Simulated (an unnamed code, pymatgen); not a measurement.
## An unknown phase: cell and symmetry from its lines

The list is the powder pattern of one crystalline phase, taken with neutrons of λ = 1.1545 Å. It contains Ag, Br and S. Its calculated density is 4.07 g/cm³.

The pattern is calculated, not measured: kinematic powder neutron diffraction, constant wavelength, bound coherent scattering lengths of natural elements, Lorentz factor 1/(sin² θ cos θ), nuclear scattering alone (pymatgen; no thermal factor). Listed are lines of intensity 2 or more between 2° and 40°.

2θ in degrees (relative intensity): 12.570 (2.5), 14.455 (48), 15.635 (3.3), 19.200 (50), 20.111 (100), 25.295 (74), 27.915 (13), 28.870 (50), 29.147 (57), 29.253 (24), 30.720 (20), 31.572 (98), 38.023 (15), 38.968 (66)

**Task.** Index the lines, give the cell and say what the absences tell of the space group.

A cell with orthorhombic axes accounts for every line: 1/d² = h²/a² + k²/b² + l²/c². Least squares over the listed lines gives 1/a² = 0.043649, 1/b² = 0.011875 and 1/c² = 0.035966 Å⁻².

```
2θ (°)  1/d² obs  hkl  1/d² calc
12.570   0.03597  001    0.03597
14.455   0.04750  020    0.04750
15.635   0.05552  110    0.05552
19.200   0.08346  021    0.08347
20.111   0.09149  111    0.09149
25.295   0.14387  002    0.14387
27.915   0.17460  200    0.17460
28.870   0.18649  131    0.18649
29.147   0.19001  040    0.19000
29.253   0.19136  022    0.19137
30.720   0.21056  201    0.21056
31.572   0.22210  220    0.22210
38.023   0.31847  202    0.31846
38.968   0.33387  042    0.33387
```

Cell: a = 4.7864 Å, b = 9.1766 Å, c = 5.2729 Å; volume 231.6 Å³. The axes may be named in another order, which changes the symbols below.

All indices obey h+k=2n, so the lattice is C-centred (C). The space group sets no further condition on zones or rows. Absences alone leave C222, Cmm2, C2mm, Cm2m and Cmmm; intensities must choose among them.

The cell's mass is ρV/1.6605 = 568 u, which 2 × AgS3Br (283.97 u each) matches.

The pattern was computed from this structure, AgS₃Br, Cmmm (no. 65):

```
site  atom    x    y    z
  2a    Ag    0    0    0
  2c    Br  1/2    0  1/2
  4e     S  3/4  1/4    0
  2d     S    0    0  1/2
```

A made-up structure: cell and coordinates come from a r2SCAN relaxation of a made-up starting structure.

Wall times of the underlying runs (AgS3Br), all on 4 threads of Arm Neoverse V1, shared host:

| program | run | level | atoms | k-mesh | cutoff | wall time |
| --- | --- | --- | --- | --- | --- | --- |
| pymatgen | neutron powder pattern | – | – | – | – | 1.6 s |
| unnamed code | cell relaxation | r2SCAN | 5 | 6×6×6 | 500 eV | 89 s |

[Logs are printed without paths, hosts, clocks, repeated set-up lines and the standing remarks that a program may print on its own settings, such as how far it seeks lower states.]

[A formula made up here can match a known compound.]
